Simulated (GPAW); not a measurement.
# Calculated records

```xyz
3
Lattice="3.891 0.000 0.000 -1.946 3.370 0.000 0.000 0.000 16.883" Properties=species:S:1:pos:R:3 subject="Screening of a field by 1T-CdCl2 monolayer" method="GPAW, PAW setups; slab in vacuum (and 2 further levels or steps)" program="GPAW 26.7.0" settings_of_one_run="mode pw, cutoff 400 eV, PBE, k mesh (9, 9), fermi-dirac smearing, smearing width 0.05 eV, nbands 160, dipole on, probe 4.8 Å, vac 7 Å" cost="10 runs, 4.6 min in all on 1 thread of AMD EPYC 9B45 (Zen 5), shared host (the runs of this entry)" notes="The layer’s cell and atoms come from the relaxation; spin-orbit coupling and temperature are left out." work_function_both_faces_fermi_level_placed_in_the_gap_by_the_smearing="5.79 eV" ionisation_energy_from_the_upper_face_highest_filled_level_on_the_mesh="8.02 eV" electron_affinity_from_the_upper_face_lowest_empty_kohn_sham_level_on_the_mesh="4.12 eV" dipole_along_the_normal="-1.6e-4 e Å, near the numerical noise" induced_dipole_per_field="0.287 e Å per V/Å" out_of_plane_polarisability_per_area_alpha_eps_0_a="3.96 Å"
Cl    1.946    1.123    7.000
Cd    0.000    0.000    8.442
Cl    0.000    2.247    9.883
```

[Logs are printed without paths, hosts, clocks, repeated set-up lines and the standing remarks that a program may print on its own settings, such as how far it seeks lower states.]

[Hosts, paths, dates, database ids (printed as entryN), source tags and the programs' standing remarks are cut or masked in the printed files.]
